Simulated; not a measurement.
# Simulated STM of 2 layers of NaCl on Au(100), part 2 of 3

What would an STM show on 2 layers of NaCl on Au(100) at several biases?

Plane-wave DFT, PBE-D3(BJ), built-in PAW (the session's first sound run).

So far, work function, upper face (eV): step 2 (relaxing the slab) 4.23.

### 3. Images and spectra

This step: plane-wave DFT, PBE-D3(BJ), built-in PAW; Tersoff-Hamann images.

In the Tersoff-Hamann model the current follows the density of the states between the Fermi level and the bias, at the tip's place. That density is a faint tail, so the mesh is dense, empty bands are added and converged tightly, and narrow windows give the spectrum.

The input, input.yaml:

```yaml
crystal:
  lattice:
    - [3.98808225, 0.0, 0.0]
    - [0.0, 3.98808225, 0.0]
    - [0.0, 0.0, 28.54]
  atoms:
    - { symbol: Au, position: [0.0, 0.5, 0.2978276104] }
    - { symbol: Au, position: [0.5, 0.0, 0.2978276104] }
    - { symbol: Au, position: [0.0, 0.0, 0.3693062369] }
    - { symbol: Au, position: [0.5, 0.5, 0.3693062369] }
    - { symbol: Au, position: [0.0, 0.5, 0.4448597857] }
    - { symbol: Au, position: [0.5, 0.0, 0.4448597857] }
    - { symbol: Au, position: [0.0, 0.0, 0.5188966253] }
    - { symbol: Au, position: [0.5, 0.5, 0.52219187] }
    - { symbol: Cl, position: [0.5, 0.5, 0.6263373643] }
    - { symbol: Na, position: [0.0, 0.0, 0.6270902952] }
    - { symbol: Cl, position: [0.0, 0.0, 0.7258998627] }
    - { symbol: Na, position: [0.5, 0.5, 0.7223680235] }
kpoints:
  mp_grid: { grid: [16, 16, 1] }
hamiltonian:
  xc: pbe
  dispersion: d3bj
scf:
  occupations: { method: fermi_dirac, width: 0.05 }
  convergence: { dr2_threshold: 1.0e-09 }
  n_extra_bands: 25
efield:
  axis: 3
  dipole_correction: true
  ramp_position: 0.97
  ramp_width: 0.06
output:
  band_densities:
    - { e_range: [-0.2, 0] }
    - { e_range: [-0.7, 0] }
    - { e_range: [-1.5, 0] }
    - { e_range: [0, 0.2] }
    - { e_range: [0, 0.7] }
    - { e_range: [0, 1.5] }
    - { e_range: [-2.0, -1.8] }
    - { e_range: [-1.8, -1.6] }
    - { e_range: [-1.6, -1.4] }
    - { e_range: [-1.4, -1.2] }
    - { e_range: [-1.2, -1.0] }
    - { e_range: [-1.0, -0.8] }
    - { e_range: [-0.8, -0.6] }
    - { e_range: [-0.6, -0.4] }
    - { e_range: [-0.4, -0.2] }
    - { e_range: [0.2, 0.4] }
    - { e_range: [0.4, 0.6] }
    - { e_range: [0.6, 0.8] }
    - { e_range: [0.8, 1.0] }
    - { e_range: [1.0, 1.2] }
    - { e_range: [1.2, 1.4] }
    - { e_range: [1.4, 1.6] }
    - { e_range: [1.6, 1.8] }
    - { e_range: [1.8, 2.0] }
  band_residual_tolerance: 0.0001
  dos: { projected: true, e_range: [-5, 4] }
  write_potential: true
  write_density: true
  volumetric_format: npy
```

Launch:

```
dft run input.yaml --threads 4 --pin off --max-ram 6144MiB --backend cpu --events-out ev --progress --plain --runs-dir out
```

Numbers of over 12 decimals in the logs are rounded to 6 here.

Log:

```text
[...]
Crystal: 12 atoms, lattice volume = 453.923 Å³
Basis set: ecut = 420 eV, 8911 PW (Γ)
Bands: 117, of which v1, the nominal top of the filled ones, is band 92 counted from 1 (91 counted from 0)
Symmetry: 8 space group operations
[...]
k-points: 45 of 256
[...]
SCF iter   1: F=—  HF=-110336.630991 eV  |F-HF|=—  |Δ(HF+E_count)|=         —  Δρ=2.64e-3  dr2=5.02e-1  ethr=1.77e-3  p=0.032 e·Å  D=1.28e-2 V/Å  ΔV_dip=-0.37 eV  dr2_dipole=1.24e-1  V_vac-E_F(+/−)=4.29/4.65 eV  ⟨swp⟩=7.1  Hψ=21790  notcnv=0  defer=453
[...]
SCF iter  10: F=-110336.609321 eV  HF=-110336.609321 eV  |F-HF|=2.76e-10  |Δ(HF+E_count)|=   1.44e-9  Δρ=2.05e-7  dr2=1.69e-10  ethr=1.00e-12  p=0.080 e·Å  D=3.20e-2 V/Å  ΔV_dip=-0.91 eV  dr2_dipole=1.13e-12  V_vac-E_F(+/−)=4.19/5.11 eV  ⟨swp⟩=20.0  Hψ=26723  notcnv=0
SCF 1 converged in 10 iterations: F = -110336.609321 eV  dr2 = 1.69e-10
[...]
WARN: The output density's exchange-correlation potential varies sharply where the density is thin. Do not read a vacuum level from v_tot or v_xc, or from such a field of the output density. On a cell that repeats whose density bears no net charge and no dipole along the vacuum's axis use v_es (v_loc + v_h of the components); under efield.dipole_correction with no amplitude use v_es + v_field, which holds any externa [...]
SCF converged after 10 iterations
Free energy (F): -110336.609321 eV
[...]
Internal energy: -110336.589942 eV  (E = F + TS)
E sigma→0 (E₀):  -110336.599631 eV
Entropy (-TS):   -0.019379 eV (-1.615 meV/atom)
Fermi energy:    4.530912 eV
Dipole field:    D = 0.031997 V/Å  (p = 0.080265 e·Å, saw-weighted, corrected)
Work function:   Φ+ = 4.1933 eV   Φ− = 5.1065 eV
[...]
--- Band table (eV; the first three rows and the last of 45) ---
  k-point 0: bands = [... 88 lower, 3.2275, 3.5855, 3.5961, 4.0956, 5.5940, 7.0064, 7.0064, 7.4151, ... 21 higher]
  k-point 1: bands = [... 88 lower, 3.1476, 3.4944, 3.5162, 4.1811, 5.7262, 6.6096, 7.1795, 7.4704, ... 21 higher]
  k-point 2: bands = [... 88 lower, 2.9484, 3.2669, 3.3136, 4.4074, 5.7485, 6.0807, 7.4906, 7.6351, ... 21 higher]
  k-point 44: bands = [... 88 lower, 4.3695, 4.4851, 4.4851, 4.5770, 4.8216, 4.8295, 4.8520, 4.8520, ... 21 higher]
--- Band densities, each state counted as filled ---
  window                                       electrons  max residual (eV)  cut levels
  e_range: [-0.2, 0]                            0.570312             4.2e-6           0
  e_range: [-0.7, 0]                            1.734375             4.2e-6           0
  e_range: [-1.5, 0]                            4.125000             4.2e-6           0
  e_range: [0, 0.2]                             0.367188             2.2e-5           0
  e_range: [0, 0.7]                             1.617188             4.4e-5           0
  e_range: [0, 1.5]                             3.625000             4.8e-5           0
  e_range: [-2, -1.8]                           4.195312             1.3e-6           0
  e_range: [-1.8, -1.6]                         1.835938             1.2e-6           0
  e_range: [-1.6, -1.4]                         0.765625             2.6e-6           0
  e_range: [-1.4, -1.2]                         0.875000             1.2e-6           0
  e_range: [-1.2, -1]                           0.687500             1.1e-6           0
  e_range: [-1, -0.8]                           0.359375             2.3e-6           0
  e_range: [-0.8, -0.6]                         0.406250             1.2e-6           0
  e_range: [-0.6, -0.4]                         0.445312             1.2e-6           0
  e_range: [-0.4, -0.2]                         0.562500             2.6e-6           0
  e_range: [0.2, 0.4]                           0.437500             2.2e-5           0
  e_range: [0.4, 0.6]                           0.687500             4.4e-5           0
  e_range: [0.6, 0.8]                           0.406250             4.1e-5           0
  e_range: [0.8, 1]                             0.562500             2.9e-5           0
  e_range: [1, 1.2]                             0.539062             4.8e-5           0
  e_range: [1.2, 1.4]                           0.375000             4.4e-5           0
  e_range: [1.4, 1.6]                           0.468750             3.4e-5           0
  e_range: [1.6, 1.8]                           0.468750             3.5e-5           0
  e_range: [1.8, 2]                             0.562500             2.8e-5           0
```

Elapsed: 1.9 min, on 4 threads of Arm Neoverse V1, shared host; peak memory 2.9 GiB.

Reading the cycles: dr2 is the Hartree energy of the density residual (eV), the measure of convergence; HF is the Harris–Foulkes estimate of the energy, which meets the free energy F at convergence.

This step gave:

| Quantity | Value |
| --- | --- |
| energy at zero smearing | -110336.5996 eV |
| work function, upper face | 4.193 eV |
| work function, lower face | 5.107 eV |
| dipole along the normal | 0.08026 e·Å |
| decay constant at -0.2 V | 1.038 Å⁻¹ |
| decay constant at -0.7 V | 1.051 Å⁻¹ |
| decay constant at -1.5 V | 1.084 Å⁻¹ |
| decay constant at +0.2 V | 1.036 Å⁻¹ |
| decay constant at +0.7 V | 1.034 Å⁻¹ |
| decay constant at +1.5 V | 0.8680 Å⁻¹ |
| step between the vacuum levels | -0.9132 eV |

Tip height over the top atom over a1 and a2. Constant current at the density 5.814e-07 e/Å^3, sample bias +0.2 V.

Values in Å, 12 rows by 16 columns, each cell a mean:
```
2.75 2.74 2.71 2.66 2.59 2.52 2.44 2.38 2.36 2.40 2.47 2.55 2.62 2.68 2.72 2.75
2.71 2.70 2.67 2.62 2.56 2.49 2.41 2.36 2.34 2.38 2.44 2.52 2.59 2.65 2.68 2.71
2.64 2.63 2.60 2.56 2.50 2.44 2.37 2.32 2.31 2.34 2.40 2.46 2.52 2.58 2.62 2.64
2.55 2.54 2.51 2.47 2.42 2.37 2.32 2.29 2.28 2.30 2.34 2.39 2.44 2.49 2.52 2.54
2.44 2.43 2.41 2.38 2.34 2.31 2.28 2.26 2.25 2.26 2.29 2.32 2.36 2.39 2.42 2.43
2.37 2.36 2.35 2.33 2.30 2.28 2.26 2.24 2.24 2.25 2.26 2.29 2.31 2.34 2.36 2.37
2.39 2.39 2.37 2.34 2.31 2.29 2.26 2.25 2.24 2.25 2.27 2.30 2.33 2.35 2.38 2.39
2.48 2.47 2.45 2.42 2.38 2.33 2.29 2.27 2.26 2.28 2.31 2.35 2.39 2.43 2.46 2.48
2.59 2.58 2.56 2.51 2.46 2.40 2.34 2.30 2.29 2.32 2.37 2.42 2.48 2.53 2.57 2.59
2.68 2.67 2.64 2.59 2.53 2.46 2.39 2.34 2.33 2.36 2.42 2.49 2.56 2.61 2.65 2.67
2.73 2.72 2.69 2.64 2.58 2.51 2.43 2.37 2.35 2.39 2.46 2.53 2.61 2.67 2.71 2.73
2.76 2.75 2.72 2.67 2.60 2.53 2.44 2.38 2.37 2.40 2.48 2.56 2.63 2.69 2.73 2.75
```
Columns: a1 from 0 to 0.963; rows upwards: a2 from 0 to 0.963.

Tip height over the top atom over a1 and a2. Constant current at the density 7.226e-07 e/Å^3, sample bias +1.5 V.

Ten even steps from '0' (3.955 Å) to '9' (4.053 Å):
```
999988766544333344566788999
999988765544333344556788999
999887765443333334456778899
888877655433322333455677888
888776654433222233445667788
777766544332222223344566777
666655443322111122334455666
665554433221111112233445556
555444332211111111223344455
444433322111000011122333444
444333221110000001112233344
333332211100000000111223333
333322211100000000111222333
333322211100000000111222333
333332211100000000111223333
444333221110000001112233344
444433322111000011122333444
555444332211111111223344455
665554433221111112233445556
666655443322111122334455666
777766544332222223344566777
888776654433222233445667788
888877655433322333455677888
999887765443333334456778899
999988765544333344556788999
999988766544333344566788999
999988766544333344566788999
```
Columns: a1 from 0 to 0.963; rows upwards: a2 from 0 to 0.963.

Tip height over the top atom over a1 and a2. Constant current at the density 7.333e-08 e/Å^3, sample bias -0.2 V.

Ten even steps from '_' (3.93 Å) to '@' (4.08 Å):
```
@@@@@@@@%%%%####**++++============++++**####%%%%@@@@@@
@@@@@@@@%%%%##****++======----======++****##%%%%@@@@@@
@@@@@@%%%%####**++++====--------====++++**####%%%%@@@@
%%%%%%%%####****++====------------====++****####%%%%%%
%%%%%%####****++++==------::::------==++++****####%%%%
########****++++==----::::::::::::----==++++****######
####******++++==----::::::::::::::::----==++++******##
******++++++==----::::............::::----==++++++****
++++++++====----::::................::::----====++++++
++++======----::::......________......::::----======++
========----::::......____________......::::----======
======------::::....________________....::::------====
====------::::::....________________....::::::------==
====------::::::....________________....::::::------==
======------::::....________________....::::------====
========----::::......____________......::::----======
++++======----::::......________......::::----======++
++++++++====----::::................::::----====++++++
******++++++==----::::............::::----==++++++****
####******++++==----::::::::::::::::----==++++******##
########****++++==----::::::::::::----==++++****######
%%%%%%####****++++==------::::------==++++****####%%%%
%%%%%%%%####****++====------------====++****####%%%%%%
@@@@@@%%%%####**++++====--------====++++**####%%%%@@@@
@@@@@@@@%%%%##****++======----======++****##%%%%@@@@@@
@@@@@@@@%%%%####**++++============++++**####%%%%@@@@@@
@@@@@@@@%%%%####**++++============++++**####%%%%@@@@@@
```
Columns: a1 from 0 to 0.963; rows upwards: a2 from 0 to 0.963.

Tip height over the top atom over a1 and a2. Constant current at the density 1.785e-07 e/Å^3, sample bias -1.5 V.

Values in Å, 12 rows by 16 columns, each cell a mean:
```
4.09 4.09 4.08 4.06 4.04 4.02 3.99 3.98 3.98 3.99 4.00 4.02 4.05 4.07 4.08 4.09
4.08 4.07 4.06 4.05 4.02 4.00 3.98 3.97 3.97 3.97 3.99 4.01 4.03 4.05 4.07 4.08
4.05 4.05 4.04 4.02 4.00 3.98 3.96 3.95 3.95 3.96 3.97 3.99 4.01 4.03 4.04 4.05
4.02 4.02 4.01 3.99 3.98 3.96 3.94 3.93 3.93 3.94 3.95 3.97 3.98 4.00 4.01 4.02
4.00 3.99 3.98 3.97 3.95 3.94 3.92 3.91 3.91 3.92 3.93 3.94 3.96 3.98 3.99 3.99
3.98 3.98 3.97 3.96 3.94 3.93 3.91 3.90 3.90 3.91 3.92 3.93 3.95 3.96 3.97 3.98
3.99 3.98 3.97 3.96 3.95 3.93 3.92 3.91 3.91 3.91 3.92 3.94 3.95 3.97 3.98 3.99
4.01 4.00 3.99 3.98 3.96 3.95 3.93 3.92 3.92 3.92 3.94 3.95 3.97 3.99 4.00 4.01
4.04 4.03 4.02 4.01 3.99 3.97 3.95 3.94 3.94 3.95 3.96 3.98 4.00 4.01 4.03 4.04
4.07 4.06 4.05 4.03 4.01 3.99 3.97 3.96 3.96 3.97 3.98 4.00 4.02 4.04 4.06 4.06
4.09 4.08 4.07 4.05 4.03 4.01 3.99 3.98 3.97 3.98 4.00 4.02 4.04 4.06 4.08 4.08
4.10 4.09 4.08 4.06 4.04 4.02 4.00 3.98 3.98 3.99 4.01 4.03 4.05 4.07 4.09 4.09
```
Columns: a1 from 0 to 0.963; rows upwards: a2 from 0 to 0.963.

Density over a1 and a2. Constant height 4 Å over the top atom, sample bias -1.5 V.

Values in units of 1e-7 e/Å³, 12 rows by 16 columns, each cell a mean:
```
2.2 2.2 2.1 2.0 1.9 1.8 1.8 1.7 1.7 1.7 1.8 1.9 2.0 2.1 2.2 2.2
2.1 2.1 2.1 2.0 1.9 1.8 1.7 1.7 1.7 1.7 1.8 1.8 1.9 2.0 2.1 2.1
2.0 2.0 1.9 1.9 1.8 1.7 1.7 1.6 1.6 1.6 1.7 1.8 1.8 1.9 2.0 2.0
1.9 1.9 1.8 1.8 1.7 1.6 1.6 1.6 1.5 1.6 1.6 1.7 1.7 1.8 1.8 1.9
1.8 1.8 1.7 1.7 1.6 1.6 1.5 1.5 1.5 1.5 1.5 1.6 1.6 1.7 1.7 1.8
1.7 1.7 1.7 1.6 1.6 1.5 1.5 1.5 1.5 1.5 1.5 1.6 1.6 1.7 1.7 1.7
1.7 1.7 1.7 1.6 1.6 1.5 1.5 1.5 1.5 1.5 1.5 1.6 1.6 1.7 1.7 1.7
1.8 1.8 1.8 1.7 1.7 1.6 1.5 1.5 1.5 1.5 1.6 1.6 1.7 1.7 1.8 1.8
1.9 1.9 1.9 1.8 1.7 1.7 1.6 1.6 1.6 1.6 1.6 1.7 1.8 1.8 1.9 1.9
2.1 2.1 2.0 1.9 1.8 1.8 1.7 1.6 1.6 1.7 1.7 1.8 1.9 2.0 2.0 2.1
2.2 2.2 2.1 2.0 1.9 1.8 1.7 1.7 1.7 1.7 1.8 1.9 2.0 2.1 2.1 2.2
2.2 2.2 2.1 2.1 2.0 1.9 1.8 1.7 1.7 1.7 1.8 1.9 2.0 2.1 2.2 2.2
```
Columns: a1 from 0 to 0.963; rows upwards: a2 from 0 to 0.963.

Local density of states 4 A over the top atom against energy, zero at the Fermi level; values in e/(Å³ eV):

```csv
energy (eV),mean over the cell,over Cl (atom 11),over Na (atom 12)
-1.90,5.9e-8,1.2e-7,1.7e-8
-1.70,1.9e-7,2.6e-7,1.4e-7
-1.50,1.3e-7,2.1e-7,7.0e-8
-1.30,5.9e-8,1.1e-7,2.6e-8
-1.10,2.0e-8,4.7e-8,1.7e-9
-0.90,3.4e-9,8.5e-9,7.9e-10
-0.70,7.1e-9,7.2e-9,6.5e-9
-0.50,6.2e-8,7.8e-8,5.1e-8
-0.30,3.6e-7,4.1e-7,3.2e-7
-0.10,3.7e-7,4.4e-7,3.2e-7
0.10,1.5e-7,1.8e-7,1.2e-7
0.30,2.4e-7,3.0e-7,1.9e-7
0.50,8.0e-8,1.1e-7,5.4e-8
0.70,6.9e-8,1.0e-7,4.8e-8
0.90,7.5e-8,1.1e-7,4.8e-8
1.10,1.6e-6,1.7e-6,1.6e-6
1.30,1.3e-6,1.4e-6,1.3e-6
1.50,1.3e-6,1.4e-6,1.3e-6
1.70,2.7e-6,2.8e-6,2.6e-6
1.90,1.6e-6,1.7e-6,1.5e-6
```

States from -0.7 to 0 eV. Planar mean of the window's density against height over the top atom:

```csv
height over the top atom (Å),planar mean of the window's density (e/Å³)
1.50,2.0e-5
1.75,1.3e-5
2.00,8.3e-6
2.25,5.3e-6
2.50,3.3e-6
2.75,2.0e-6
3.00,1.2e-6
3.25,7.5e-7
3.50,4.5e-7
3.75,2.7e-7
4.00,1.6e-7
4.25,9.3e-8
4.50,5.5e-8
4.75,3.2e-8
5.00,1.9e-8
5.25,1.1e-8
5.50,6.2e-9
5.75,3.5e-9
6.00,2.0e-9
6.25,1.0e-9
6.50,5.3e-10
```

Projected DOS per atom over height of the atomic layer and energy from the Fermi level. Layers: Au2 Au2 Au2 Au2 NaCl NaCl from below.

Values in states/eV, 22 rows by 6 columns, each cell a mean:
```
0.16 0.11 0.11 0.12 0.05 0.21
0.22 0.15 0.13 0.19 0.06 0.21
0.33 0.25 0.24 0.27 0.05 0.12
0.17 0.20 0.21 0.22 0.06 0.01
0.18 0.23 0.23 0.18 0.06 0.00
0.17 0.21 0.20 0.17 0.04 0.00
0.17 0.20 0.20 0.16 0.04 0.00
0.21 0.22 0.23 0.19 0.03 0.00
0.23 0.25 0.24 0.23 0.04 0.00
0.24 0.22 0.21 0.24 0.05 0.00
0.28 0.25 0.25 0.28 0.04 0.00
0.24 0.22 0.22 0.25 0.03 0.00
0.44 0.27 0.27 0.46 0.06 0.00
0.71 0.61 0.63 0.65 0.09 0.01
2.43 2.44 2.30 2.21 0.23 0.02
3.06 2.14 2.00 3.10 0.42 0.18
2.73 1.68 1.77 2.51 1.26 3.37
2.36 1.43 1.79 2.58 1.48 2.04
2.72 1.34 1.90 2.49 1.10 0.90
2.38 2.05 2.13 2.52 1.81 0.69
1.96 2.09 1.78 2.16 0.67 0.09
1.64 1.94 2.35 2.16 0.07 0.00
```
Columns: height of the atomic layer (Å) from 8.5 to 20.7 (not evenly spaced); rows upwards: energy from the Fermi level (eV) from -4.97 to 3.92.

Band density in the ca plane at fractional y = 0.000, with atoms of Au and Na and Cl within 0.2 Å of it.

Values in units of 1e-2 Å⁻³, 6 rows by 16 columns, each cell a mean:
```
0.3 0.5 0.9 0.3 0.2 0.2 0.9 0.6 0.2 0.0 0.0 0.0 0.0 0.0 0.0 0.0
0.4 0.2 0.3 0.3 0.4 0.2 0.3 0.4 0.1 0.0 0.0 0.0 0.0 0.0 0.0 0.0
1.5 0.1 0.2 0.6 1.6 0.4 0.2 0.2 0.0 0.0 0.0 0.0 0.0 0.0 0.0 0.0
1.0 0.1 0.2 0.5 1.2 0.3 0.3 0.2 0.1 0.0 0.0 0.0 0.0 0.0 0.0 0.0
0.3 0.3 0.3 0.3 0.3 0.2 0.4 0.4 0.1 0.0 0.0 0.0 0.0 0.0 0.0 0.0
0.2 0.6 1.2 0.4 0.2 0.3 1.3 0.7 0.2 0.0 0.0 0.0 0.0 0.0 0.0 0.0
```
Columns run along c (16.0 Å, from fractional 0.29 to 0.85 of the cell), rows up along a (4.0 Å). Atoms in or near the plane, at fractional coordinates: Au at (0.30, 0.50), Au at (0.37, 0.00), Au at (0.44, 0.50), Au at (0.52, 0.00), Na at (0.63, 0.00), Cl at (0.73, 0.00).

Band density in the ca plane at fractional y = 0.000, with atoms of Au and Na and Cl within 0.2 Å of it.

Values in Å⁻³, 6 rows by 16 columns, each cell a mean:
```
0.006 0.015 0.031 0.009 0.005 0.006 0.027 0.016 0.004 0.000 0.000 0.000 0.000 0.000 0.000 0.000
0.012 0.006 0.008 0.008 0.013 0.006 0.010 0.009 0.002 0.000 0.000 0.000 0.000 0.000 0.000 0.000
0.046 0.005 0.005 0.017 0.052 0.010 0.006 0.005 0.001 0.000 0.000 0.000 0.000 0.000 0.000 0.000
0.032 0.004 0.005 0.014 0.038 0.009 0.007 0.005 0.001 0.000 0.000 0.000 0.000 0.000 0.000 0.000
0.009 0.008 0.012 0.007 0.009 0.005 0.012 0.011 0.003 0.000 0.000 0.000 0.000 0.000 0.000 0.000
0.006 0.019 0.042 0.010 0.005 0.008 0.039 0.019 0.005 0.001 0.000 0.000 0.000 0.000 0.000 0.000
```
Columns run along c (16.0 Å, from fractional 0.29 to 0.85 of the cell), rows up along a (4.0 Å). Atoms in or near the plane, at fractional coordinates: Au at (0.30, 0.50), Au at (0.37, 0.00), Au at (0.44, 0.50), Au at (0.52, 0.00), Na at (0.63, 0.00), Cl at (0.73, 0.00).

Band density in the ca plane at fractional y = 0.000, with atoms of Au and Na and Cl within 0.2 Å of it.

Ten steps, logarithmic in the rise over the least value, from '0' (0.00 Å⁻³) to '9' (0.18 Å⁻³), each cell a mean:
```
78987543332468967643101000001111000000000000
67775444443356766542100000000110000000000000
44544455554345555432100000000000000000000000
33334578886434444321000000000000000000000000
22334579986433433221000000000000000000000000
23334579986433443321000000000000000000000000
33444467775344554321000000000000000000000000
45654444444345665432100000000000000000000000
78886544332357866543100000001111000000000000
79987543322579967643111100001101000000000000
```
Columns run along c (16.0 Å, from fractional 0.35 to 0.91 of the cell), rows up along a (4.0 Å). Atoms in or near the plane, at fractional coordinates: Au at (0.37, 0.00), Au at (0.44, 0.50), Au at (0.52, 0.00), Na at (0.63, 0.00), Cl at (0.73, 0.00).

By hand: a state at energy E under a flat barrier decays with κ = 0.512 √(barrier in eV) Å⁻¹. For the window at +0.2 V the mean barrier is 4.19 − (+0.10) = 4.09 eV, so κ = 1.04 Å⁻¹ for states at the zone centre; the fit gives 1.04 Å⁻¹. The two agree.

Over the biases and setpoints the corrugation runs from 0.098 to 0.57 Å.

(Part 2 of 3 ends here.)

[Logs are printed without paths, hosts, clocks, repeated set-up lines and the standing remarks that a program may print on its own settings, such as how far it seeks lower states.]

[Hosts, paths, dates, database ids (printed as entryN), source tags and the programs' standing remarks are cut or masked in the printed files.]
